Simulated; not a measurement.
# Hf2COS MXene bilayer (AA) in a perpendicular field, part 2 of 4

Wanted: the out-of-plane response of the Hf2COS MXene bilayer (AA). A positive field points along +c.

Plane-wave DFT, LDA, built-in PAW (the session's first sound run).

So far. Step 2 (Relaxation): The lattice constant a goes from 3.289 to 3.296 Å.

**3. Single point, field 0**

A sawtooth potential applies the field, turning back in the middle of the vacuum. With the dipole correction the typed value is the field outside the slab. The induced dipole is small, so the SCF threshold is tight.

The cell differs from the one that the last finished run ended in (c 59.223 → 30.584 Å).

input.yaml reads:

```yaml
crystal:
  lattice:
    - [3.2964894399, 0.0, 0.0]
    - [-1.64824472, 2.8548435983, 0.0]
    - [0.0, 0.0, 30.5835276738]
  atoms:
    - { symbol: S, position: [0.3333333333, 0.6666666667, 0.2942760592] }
    - { symbol: Hf, position: [0.6666666667, 0.3333333333, 0.3466288221] }
    - { symbol: C, position: [0.0, 0.0, 0.3877923023] }
    - { symbol: Hf, position: [0.3333333333, 0.6666666667, 0.4338471977] }
    - { symbol: O, position: [0.6666666667, 0.3333333333, 0.4593874431] }
    - { symbol: S, position: [0.3333333333, 0.6666666667, 0.5384469604] }
    - { symbol: Hf, position: [0.6666666667, 0.3333333333, 0.5906621522] }
    - { symbol: C, position: [0.0, 0.0, 0.6323590316] }
    - { symbol: Hf, position: [0.3333333333, 0.6666666667, 0.6769038171] }
    - { symbol: O, position: [0.6666666667, 0.3333333333, 0.7057239408] }
kpoints:
  mp_grid: { grid: [18, 18, 1] }
  band_path:
    path: [[0, 0, 0], [0.5, 0, 0], [0.33333333, 0.33333333, 0], [0, 0, 0]]
    npoints: 16
hamiltonian:
  xc: lda
scf:
  occupations: { method: fermi_dirac, width: 0.05 }
  convergence: { dr2_threshold: 1.0e-10 }
efield:
  axis: 3
  dipole_correction: true
  ramp_position: 0.97
  ramp_width: 0.06
  amplitude: 0
output:
  dos: { projected: true, e_range: [-6, 5] }
  bader: true
  write_potential: true
  write_density: true
  volumetric_format: npy
  elf: true
```

Command:

```console
> dft run input.yaml --threads 4 --pin off --max-ram 6144MiB --backend cpu --events-out ev --progress --plain --runs-dir out
```

Numbers of over 12 decimals in the logs are rounded to 6 here.

The log of the run:

```text
[...]
Crystal: 10 atoms, lattice volume = 287.820 Å³
Basis set: ecut = 420 eV, 5719 PW (Γ)
Bands: 82, of which v1, the nominal top of the filled ones, is band 68 counted from 1 (67 counted from 0)
Symmetry: 6 space group operations
[...]
k-points: 37 of 324 (time reversal used)
[...]
SCF iter   1: F=—  HF=-65255.780868 eV  |F-HF|=—  |Δ(HF+E_count)|=         —  Δρ=8.67e-3  dr2=8.72e-1  ethr=1.77e-3  p=0.111 e·Å  D=6.99e-2 V/Å  ΔV_dip=-2.14 eV  dr2_dipole=4.11e-1  V_vac-E_F(+/−)=4.71/6.85 eV  ⟨swp⟩=7.4  Hψ=12191  notcnv=0  defer=109
efield: sawtooth ramp at fractional position 0.9700 (set: `efield.ramp_position`, or a place that a band, a saddle search or an elastic batch's reference lends), width 0.0600; the density the first Hamiltonian is built on has a dipole p = 0.111 e·Å; the dipole correction subtracts the counter field D = 6.99e-2 V/Å, which shifts the + side's vacuum level by -2.14 eV against the − side's; the planar-averaged density in the ramp window peaks in size at 1.2e-5 e/Å³
[...]
SCF iter   2: F=—  HF=-65255.853906 eV  |F-HF|=—  |Δ(HF+E_count)|=   7.30e-2  Δρ=1.31e-2  dr2=7.50e-1  ethr=6.41e-4  p=0.055 e·Å  D=3.47e-2 V/Å  ΔV_dip=-1.06 eV  dr2_dipole=4.60e-3  V_vac-E_F(+/−)=4.95/6.01 eV  ⟨swp⟩=3.2  Hψ=5967  notcnv=0  defer=237
[...]
SCF iter  13: F=-65255.696094 eV  HF=-65255.696094 eV  |F-HF|=1.02e-10  |Δ(HF+E_count)|=  6.55e-11  Δρ=1.04e-7  dr2=3.83e-11  ethr=1.00e-12  p=0.085 e·Å  D=5.31e-2 V/Å  ΔV_dip=-1.63 eV  dr2_dipole=7.75e-14  V_vac-E_F(+/−)=4.83/6.46 eV  ⟨swp⟩=15.4  Hψ=12545  notcnv=0
SCF 1 converged in 13 iterations: F = -65255.696094 eV  dr2 = 3.83e-11
[...]
NSCF: frozen V_eff on 49 k-points
efield: sawtooth ramp at fractional position 0.9700 (kept from the solve that this one continues, or follows in the run), width 0.0600; the density the first Hamiltonian is built on has a dipole p = 0.085 e·Å; the dipole correction subtracts the counter field D = 5.31e-2 V/Å, which shifts the + side's vacuum level by -1.63 eV against the − side's; the planar-averaged density in the ramp window peaks in size at 2.2e-6 e/Å³
[...]
SCF converged after 13 iterations
Free energy (F): -65255.696094 eV
[...]
Internal energy: -65255.685650 eV  (E = F + TS)
E sigma→0 (E₀):  -65255.690872 eV
Entropy (-TS):   -0.010444 eV (-1.044 meV/atom)
Fermi energy:    4.847178 eV
Dipole field:    D = 0.053148 V/Å  (p = 0.084537 e·Å, saw-weighted, corrected)
Work function:   Φ+ = 4.8332 eV   Φ− = 6.4587 eV
Levels:          The Fermi level and band energies are counted from a zero that moves with the ramp; work functions are not
[...]
--- Band table (eV; the first three rows and the last of 37) ---
  k-point 0: bands = [... 64 lower, 4.9476, 4.9476, 5.4347, 5.4347, 6.2506, 6.2506, 6.3944, 6.6542, ... 10 higher]
  k-point 1: bands = [... 64 lower, 4.5676, 4.7649, 5.0550, 5.2377, 6.1727, 6.4391, 6.5546, 6.6435, ... 10 higher]
  k-point 2: bands = [... 64 lower, 4.0271, 4.4196, 4.4564, 4.8738, 5.9378, 6.3582, 6.7970, 7.0138, ... 10 higher]
  k-point 36: bands = [... 64 lower, 2.2806, 2.3493, 2.7305, 2.8931, 6.8994, 7.0923, 7.2983, 7.9305, ... 10 higher]
--- Bader charges: 10 sites ---
  site symbol  charge [e]  shift [e]
     0      S     -0.8934     0.0003
     1     Hf      1.9001     0.0002
     2      C     -1.9125     0.0001
     3     Hf      2.2400     0.0033
     4      O     -1.2543     0.0036
     5      S     -0.9622     0.0002
     6     Hf      1.8751     0.0001
     7      C     -1.9417     0.0000
     8     Hf      2.2218     0.0028
     9      O     -1.2730     0.0029
  estimated error of the sums over rays = 8.0e-4 e
```

The job ended after 50 s (4 threads of Intel Xeon 6975P-C (Granite Rapids), shared host; peak memory 1.6 GiB; 3.3 min of CPU time).

This step gave:

* energy at zero smearing: -65255.6909 eV
* work function, upper face: 4.833 eV
* work function, lower face: 6.459 eV
* dipole along the normal: 0.08454 e·Å
* step between the vacuum levels: -1.625 eV

Running mean over a fixed 2.7 Å (it still follows the layers) of the planar mean; the ramp of the sawtooth is left out. The electron's electrostatic potential energy less the Fermi level by z:

| z (Å) | electron's electrostatic potential energy less the Fermi level (eV) |
| --- | --- |
| 4 | 6.46 |
| 5 | 6.46 |
| 6 | 6.43 |
| 7 | 5.75 |
| 8 | 1.57 |
| 9 | -3.43 |
| 10 | -8.12 |
| 11 | -8.48 |
| 12 | -8.71 |
| 13 | -9.82 |
| 14 | -6.69 |
| 15 | -2.50 |
| 16 | -1.79 |
| 17 | -7.14 |
| 18 | -8.75 |
| 19 | -9.03 |
| 20 | -9.64 |
| 21 | -8.63 |
| 22 | -3.60 |
| 23 | 2.83 |
| 24 | 4.76 |
| 25 | 4.83 |
| 26 | 4.83 |
| 27 | 4.83 |

The density of states has structure finer than the step of the table below, so its rows give means over 0.25 eV, whole bins alone (the curve runs from -6 to 1.99 eV). Peaks (eV: height): -5.280: 13.4, -4.980: 18.5, -3.550: 13.7, -3.380: 13.2, -3.110: 12.7, -2.690: 14.0, -2.360: 14.2.

The density of states by energy, zero at the Fermi level; means over each step:

| energy (eV) | density of states (states/eV a cell) |
| --- | --- |
| -5.75 | 3.00 |
| -5.50 | 6.04 |
| -5.25 | 10.8 |
| -5.00 | 9.90 |
| -4.75 | 3.46 |
| -4.50 | 4.81 |
| -4.25 | 4.73 |
| -4.00 | 3.20 |
| -3.75 | 5.79 |
| -3.50 | 7.74 |
| -3.25 | 3.85 |
| -3.00 | 7.19 |
| -2.75 | 9.21 |
| -2.50 | 9.38 |
| -2.25 | 8.02 |
| -2.00 | 5.89 |
| -1.75 | 5.05 |
| -1.50 | 4.56 |
| -1.25 | 6.06 |
| -1.00 | 3.75 |
| -0.75 | 3.34 |
| -0.50 | 1.51 |
| -0.25 | 1.00 |
| 0.00 | 1.24 |
| 0.25 | 1.12 |
| 0.50 | 1.66 |
| 0.75 | 2.15 |
| 1.00 | 2.73 |
| 1.25 | 2.58 |
| 1.50 | 2.86 |
| 1.75 | 2.75 |

Projected DOS per atom over height of the atomic layer and energy from the Fermi level. Layers: S Hf C Hf O S Hf C Hf O from below.

Ten even steps from '0' (0.01 states/eV) to '9' (3.24 states/eV), each cell a mean:
```
0101001010
0101000010
0101001010
0100001010
0000001000
0000000000
1000000000
3010000000
4010030100
4020030100
2110041200
3341121200
3341133411
2120033511
2110021100
3220132201
1110011000
1100121004
0000200003
0002921129
0002611026
0001300014
```
Columns: height of the atomic layer (Å) from 9 to 21.6 (not evenly spaced); rows upwards: energy from the Fermi level (eV) from -5.96 to 1.96.

The electronic bands at the labelled points (eV, zero at the Fermi level):

| point | band 65 | band 66 | band 67 | band 68 | band 69 | band 70 | band 71 | band 72 |
| --- | --- | --- | --- | --- | --- | --- | --- | --- |
| Γ | 0.10 | 0.10 | 0.59 | 0.59 | 1.40 | 1.40 | 1.55 | 1.81 |
| halfway | -1.46 | -1.03 | -0.90 | -0.59 | 0.31 | 0.89 | 2.81 | 2.83 |
| M | -1.85 | -1.28 | -1.04 | -0.63 | -0.26 | 0.40 | 2.67 | 3.22 |
| halfway | -2.32 | -2.19 | -1.97 | -1.46 | 0.95 | 1.51 | 2.97 | 3.11 |
| K | -2.57 | -2.50 | -2.12 | -1.95 | 2.05 | 2.25 | 2.45 | 3.08 |
| halfway | -1.81 | -1.64 | -1.46 | -0.92 | 1.22 | 1.64 | 1.75 | 2.16 |
| Γ | 0.10 | 0.10 | 0.59 | 0.59 | 1.40 | 1.40 | 1.55 | 1.81 |

Electrostatic potential energy in the ca plane at fractional y = 0.333, with atoms of Hf and O within 0.2 Å of it. With pseudopotentials it is smooth inside the atoms' cores, unlike the true potential.

Ten even steps from '0' (-36 eV) to '9' (10 eV), each cell a mean:
```
34788887778999999875335788887778999999999999
01478988412899999851002689988313899999999999
10378997200599999730100589996000799999999999
00378998300699999740001589987101899999999999
12688888646999999863114788888657999999999999
56888877788999998886567888877789999999999999
88888765678999987888888888755689999999999999
88888765578999987888888888755688999999999999
77888876678999988888778888766789999999999999
```
Columns run along c (16.0 Å, from fractional 0.35 to 0.87 of the cell; values clipped at the 3rd and 97th percentile), rows up along a (3.3 Å). Atoms in or near the plane, at fractional coordinates: O at (0.46, 0.67), Hf at (0.59, 0.67), O at (0.71, 0.67).

Valence density in the ca plane at fractional y = 0.333, with atoms of Hf and O within 0.2 Å of it. It is the smooth field of the valence electrons, not physical close to the nuclei.

Values in e/Å³, 5 rows by 16 columns, each cell a mean:
```
 0  0  0  0  0  0  1  6  1  0  1  1  0  0  3  3
 0  0  0  0  0  0  2 22  2  0  3  3  0  0 13 12
 0  0  0  0  0  0  1  6  1  0  1  1  0  0  4  3
 0  0  0  0  0  0  0  0  0  0  1  0  0  0  0  0
 0  0  0  0  0  0  0  0  0  0  0  0  0  0  0  0
```
Columns run along c (16.0 Å, from fractional 0.11 to 0.63 of the cell), rows up along a (3.3 Å). Atoms in or near the plane, at fractional coordinates: Hf at (0.35, 0.67), O at (0.46, 0.67), Hf at (0.59, 0.67).

ELF in the ca plane at fractional y = 0.333, with atoms of Hf and O within 0.2 Å of it. It is the smooth field of the valence electrons, not physical close to the nuclei.

Ten even steps from '0' (0.00) to '9' (0.83), each cell a mean:
```
01246642455234311368720246523553244211478752
00012214899612214899960012227998312115999974
00001116999821116966981001128999511127957985
00011115999721115987971011128999411126978985
00134423687323212689840134424786223213799863
12467863222256411235410368752222365211245531
24789986312688522211002689984224786322111100
25799997323788523310003799985225886323200000
13688984211477421112201589863112576311113310
```
Columns run along c (16.0 Å, from fractional 0.24 to 0.76 of the cell), rows up along a (3.3 Å). Atoms in or near the plane, at fractional coordinates: Hf at (0.35, 0.67), O at (0.46, 0.67), Hf at (0.59, 0.67), O at (0.71, 0.67).

The work function of the upper face is 4.83 eV.

**4. Atoms held, field 0.03 V/Å**

Edit input.yaml of step 3 so:

```diff
@@ -31,6 +31,4 @@
   ramp_width: 0.06
-  amplitude: 0
+  amplitude: 0.03
 output:
-  dos: { projected: true, e_range: [-6, 5] }
-  bader: true
   write_potential: true
@@ -38,2 +36 @@
   volumetric_format: npy
-  elf: true
```

The log of the run:

```text
[...]
Crystal: 10 atoms, lattice volume = 287.820 Å³
Basis set: ecut = 420 eV, 5719 PW (Γ)
Bands: 82, of which v1, the nominal top of the filled ones, is band 68 counted from 1 (67 counted from 0)
Symmetry: 6 space group operations
[...]
k-points: 37 of 324 (time reversal used)
[...]
k-point 0: bands = [... 64 lower, 4.9456, 4.9456, 5.4284, 5.4284, 6.2497, 6.2497, 6.3932, 6.6487, ... 10 higher]
  k-point 1: bands = [... 64 lower, 4.5656, 4.7630, 5.0487, 5.2315, 6.1717, 6.4381, 6.5496, 6.6416, ... 10 higher]
  k-point 2: bands = [... 64 lower, 4.0208, 4.4175, 4.4495, 4.8676, 5.9368, 6.3524, 6.7961, 7.0128, ... 10 higher]
  k-point 36: bands = [... 64 lower, 2.2750, 2.3472, 2.7215, 2.8876, 6.8983, 7.0879, 7.2983, 7.9289, ... 10 higher]
[key lines of the parts left out:]
SCF converged after 16 iterations
Free energy (F): -65255.698957 eV
Fermi energy:    4.844933 eV
Dipole field:    D = 0.066838 V/Å  (p = 0.106313 e·Å, saw-weighted, corrected)
```

Run time: 36 s. Hardware: 4 threads; peak memory 1.5 GiB.

The dipole is 0.106 e·Å, 0.0218 e·Å from its value without field.

**5. Single point, field -0.03 V/Å**

Edit input.yaml of step 4 so:

```diff
@@ -31,3 +31,3 @@
   ramp_width: 0.06
-  amplitude: 0.03
+  amplitude: -0.03
 output:
```

The log of the run:

```text
[...]
Crystal: 10 atoms, lattice volume = 287.820 Å³
Basis set: ecut = 420 eV, 5719 PW (Γ)
Bands: 82, of which v1, the nominal top of the filled ones, is band 68 counted from 1 (67 counted from 0)
Symmetry: 6 space group operations
[...]
k-points: 37 of 324 (time reversal used)
[...]
k-point 0: bands = [... 64 lower, 4.9495, 4.9495, 5.4410, 5.4410, 6.2514, 6.2514, 6.3955, 6.6596, ... 10 higher]
  k-point 1: bands = [... 64 lower, 4.5695, 4.7669, 5.0613, 5.2439, 6.1736, 6.4399, 6.5596, 6.6454, ... 10 higher]
  k-point 2: bands = [... 64 lower, 4.0334, 4.4216, 4.4633, 4.8801, 5.9387, 6.3641, 6.7979, 7.0146, ... 10 higher]
  k-point 36: bands = [... 64 lower, 2.2862, 2.3514, 2.7395, 2.8985, 6.9004, 7.0968, 7.2981, 7.9321, ... 10 higher]
[key lines of the parts left out:]
SCF converged after 16 iterations
Free energy (F): -65255.693884 eV
Fermi energy:    4.849325 eV
Dipole field:    D = 0.039454 V/Å  (p = 0.062756 e·Å, saw-weighted, corrected)
```

Wall time 38 s (4 threads); peak memory 1.5 GiB; 2.4 min of CPU time.

The dipole is 0.0628 e·Å, -0.0218 e·Å from its value without field.

**6. Single point, field 0.15 V/Å**

Edit input.yaml of step 5 so:

```diff
@@ -31,3 +31,3 @@
   ramp_width: 0.06
-  amplitude: -0.03
+  amplitude: 0.15
 output:
```

The log of the run:

```text
[...]
Crystal: 10 atoms, lattice volume = 287.820 Å³
Basis set: ecut = 420 eV, 5719 PW (Γ)
Bands: 82, of which v1, the nominal top of the filled ones, is band 68 counted from 1 (67 counted from 0)
Symmetry: 6 space group operations
[...]
k-points: 37 of 324 (time reversal used)
[...]
k-point 0: bands = [... 64 lower, 4.9370, 4.9370, 5.4031, 5.4031, 6.2453, 6.2453, 6.3876, 6.6267, ... 10 higher]
  k-point 1: bands = [... 64 lower, 4.5569, 4.7543, 5.0235, 5.2064, 6.1670, 6.4336, 6.5285, 6.6338, ... 10 higher]
  k-point 2: bands = [... 64 lower, 3.9958, 4.4085, 4.4218, 4.8426, 5.9321, 6.3287, 6.7916, 7.0080, ... 10 higher]
  k-point 36: bands = [... 64 lower, 2.2526, 2.3380, 2.6854, 2.8656, 6.8927, 7.0702, 7.2976, 7.9224, ... 10 higher]
[key lines of the parts left out:]
SCF converged after 15 iterations
Free energy (F): -65255.716944 eV
Fermi energy:    4.835056 eV
Dipole field:    D = 0.121637 V/Å  (p = 0.193476 e·Å, saw-weighted, corrected)
```

Wall time 34 s (4 threads); peak memory 1.5 GiB.

The dipole is 0.193 e·Å, 0.109 e·Å from its value without field.

**7. Atoms held, field 0.25 V/Å**

Edit input.yaml of step 6 so:

```diff
@@ -31,3 +31,3 @@
   ramp_width: 0.06
-  amplitude: 0.15
+  amplitude: 0.25
 output:
```

The log of the run:

```text
[...]
Crystal: 10 atoms, lattice volume = 287.820 Å³
Basis set: ecut = 420 eV, 5719 PW (Γ)
Bands: 82, of which v1, the nominal top of the filled ones, is band 68 counted from 1 (67 counted from 0)
Symmetry: 6 space group operations
[...]
k-points: 37 of 324 (time reversal used)
[...]
k-point 0: bands = [... 64 lower, 4.9291, 4.9291, 5.3818, 5.3818, 6.2409, 6.2409, 6.3822, 6.6080, ... 10 higher]
  k-point 1: bands = [... 64 lower, 4.5490, 4.7463, 5.0022, 5.1853, 6.1623, 6.4291, 6.5099, 6.6271, ... 10 higher]
  k-point 2: bands = [... 64 lower, 3.9749, 4.3985, 4.4002, 4.8215, 5.9274, 6.3087, 6.7871, 7.0030, ... 10 higher]
  k-point 36: bands = [... 64 lower, 2.2336, 2.3298, 2.6551, 2.8471, 6.8866, 7.0557, 7.2958, 7.9165, ... 10 higher]
[key lines of the parts left out:]
SCF converged after 15 iterations
Free energy (F): -65255.739924 eV
Fermi energy:    4.825839 eV
Dipole field:    D = 0.167323 V/Å  (p = 0.266143 e·Å, saw-weighted, corrected)
```

The job ended after 34 s (4 threads; peak memory 1.5 GiB; 2.2 min of CPU time).

The dipole is 0.266 e·Å, 0.182 e·Å from its value without field.

**8. Atoms held, field -0.25 V/Å**

Edit input.yaml of step 7 so:

```diff
@@ -31,4 +31,6 @@
   ramp_width: 0.06
-  amplitude: 0.25
+  amplitude: -0.25
 output:
+  dos: { projected: true, e_range: [-6, 5] }
+  bader: true
   write_potential: true
@@ -36 +38,2 @@
   volumetric_format: npy
+  elf: true
```

The log of the run:

```text
[...]
Crystal: 10 atoms, lattice volume = 287.820 Å³
Basis set: ecut = 420 eV, 5719 PW (Γ)
Bands: 82, of which v1, the nominal top of the filled ones, is band 68 counted from 1 (67 counted from 0)
Symmetry: 6 space group operations
[...]
k-points: 37 of 324 (time reversal used)
[...]
--- Bader charges: 10 sites ---
  site symbol  charge [e]  shift [e]
     0      S     -0.8812     0.0003
     1     Hf      1.8998     0.0002
     2      C     -1.9117     0.0001
     3     Hf      2.2398     0.0033
     4      O     -1.2547     0.0036
     5      S     -0.9615     0.0002
     6     Hf      1.8742     0.0001
     7      C     -1.9423     0.0000
     8     Hf      2.2179     0.0028
     9      O     -1.2803     0.0029
  estimated error of the sums over rays = 7.9e-4 e
[key lines of the parts left out:]
SCF converged after 17 iterations
Free energy (F): -65255.697630 eV
Fermi energy:    4.861614 eV
Dipole field:    D = -0.060830 V/Å  (p = -0.096756 e·Å, saw-weighted, corrected)
```

The job ended after 54 s (4 threads; peak memory 1.6 GiB; 3.6 min of CPU time).

The dipole is -0.0968 e·Å, -0.181 e·Å from its value without field.

(Part 2 of 4 ends here.)

[Logs are printed without paths, hosts, clocks, repeated set-up lines and the standing remarks that a program may print on its own settings, such as how far it seeks lower states.]

[Hosts, paths, dates, database ids (printed as entryN), source tags and the programs' standing remarks are cut or masked in the printed files.]

[Maps of the electrostatic potential energy from the program leave out the sawtooth potential of an applied field or a dipole correction, so their vacuum need not be flat; planar profiles and work functions include it.]

[The density of states shown here was stored with 400 of the rows of the run's finer table, so its peaks can read low, often by over a quarter, or be missed, and its means over a window can be off by a tenth or more.]
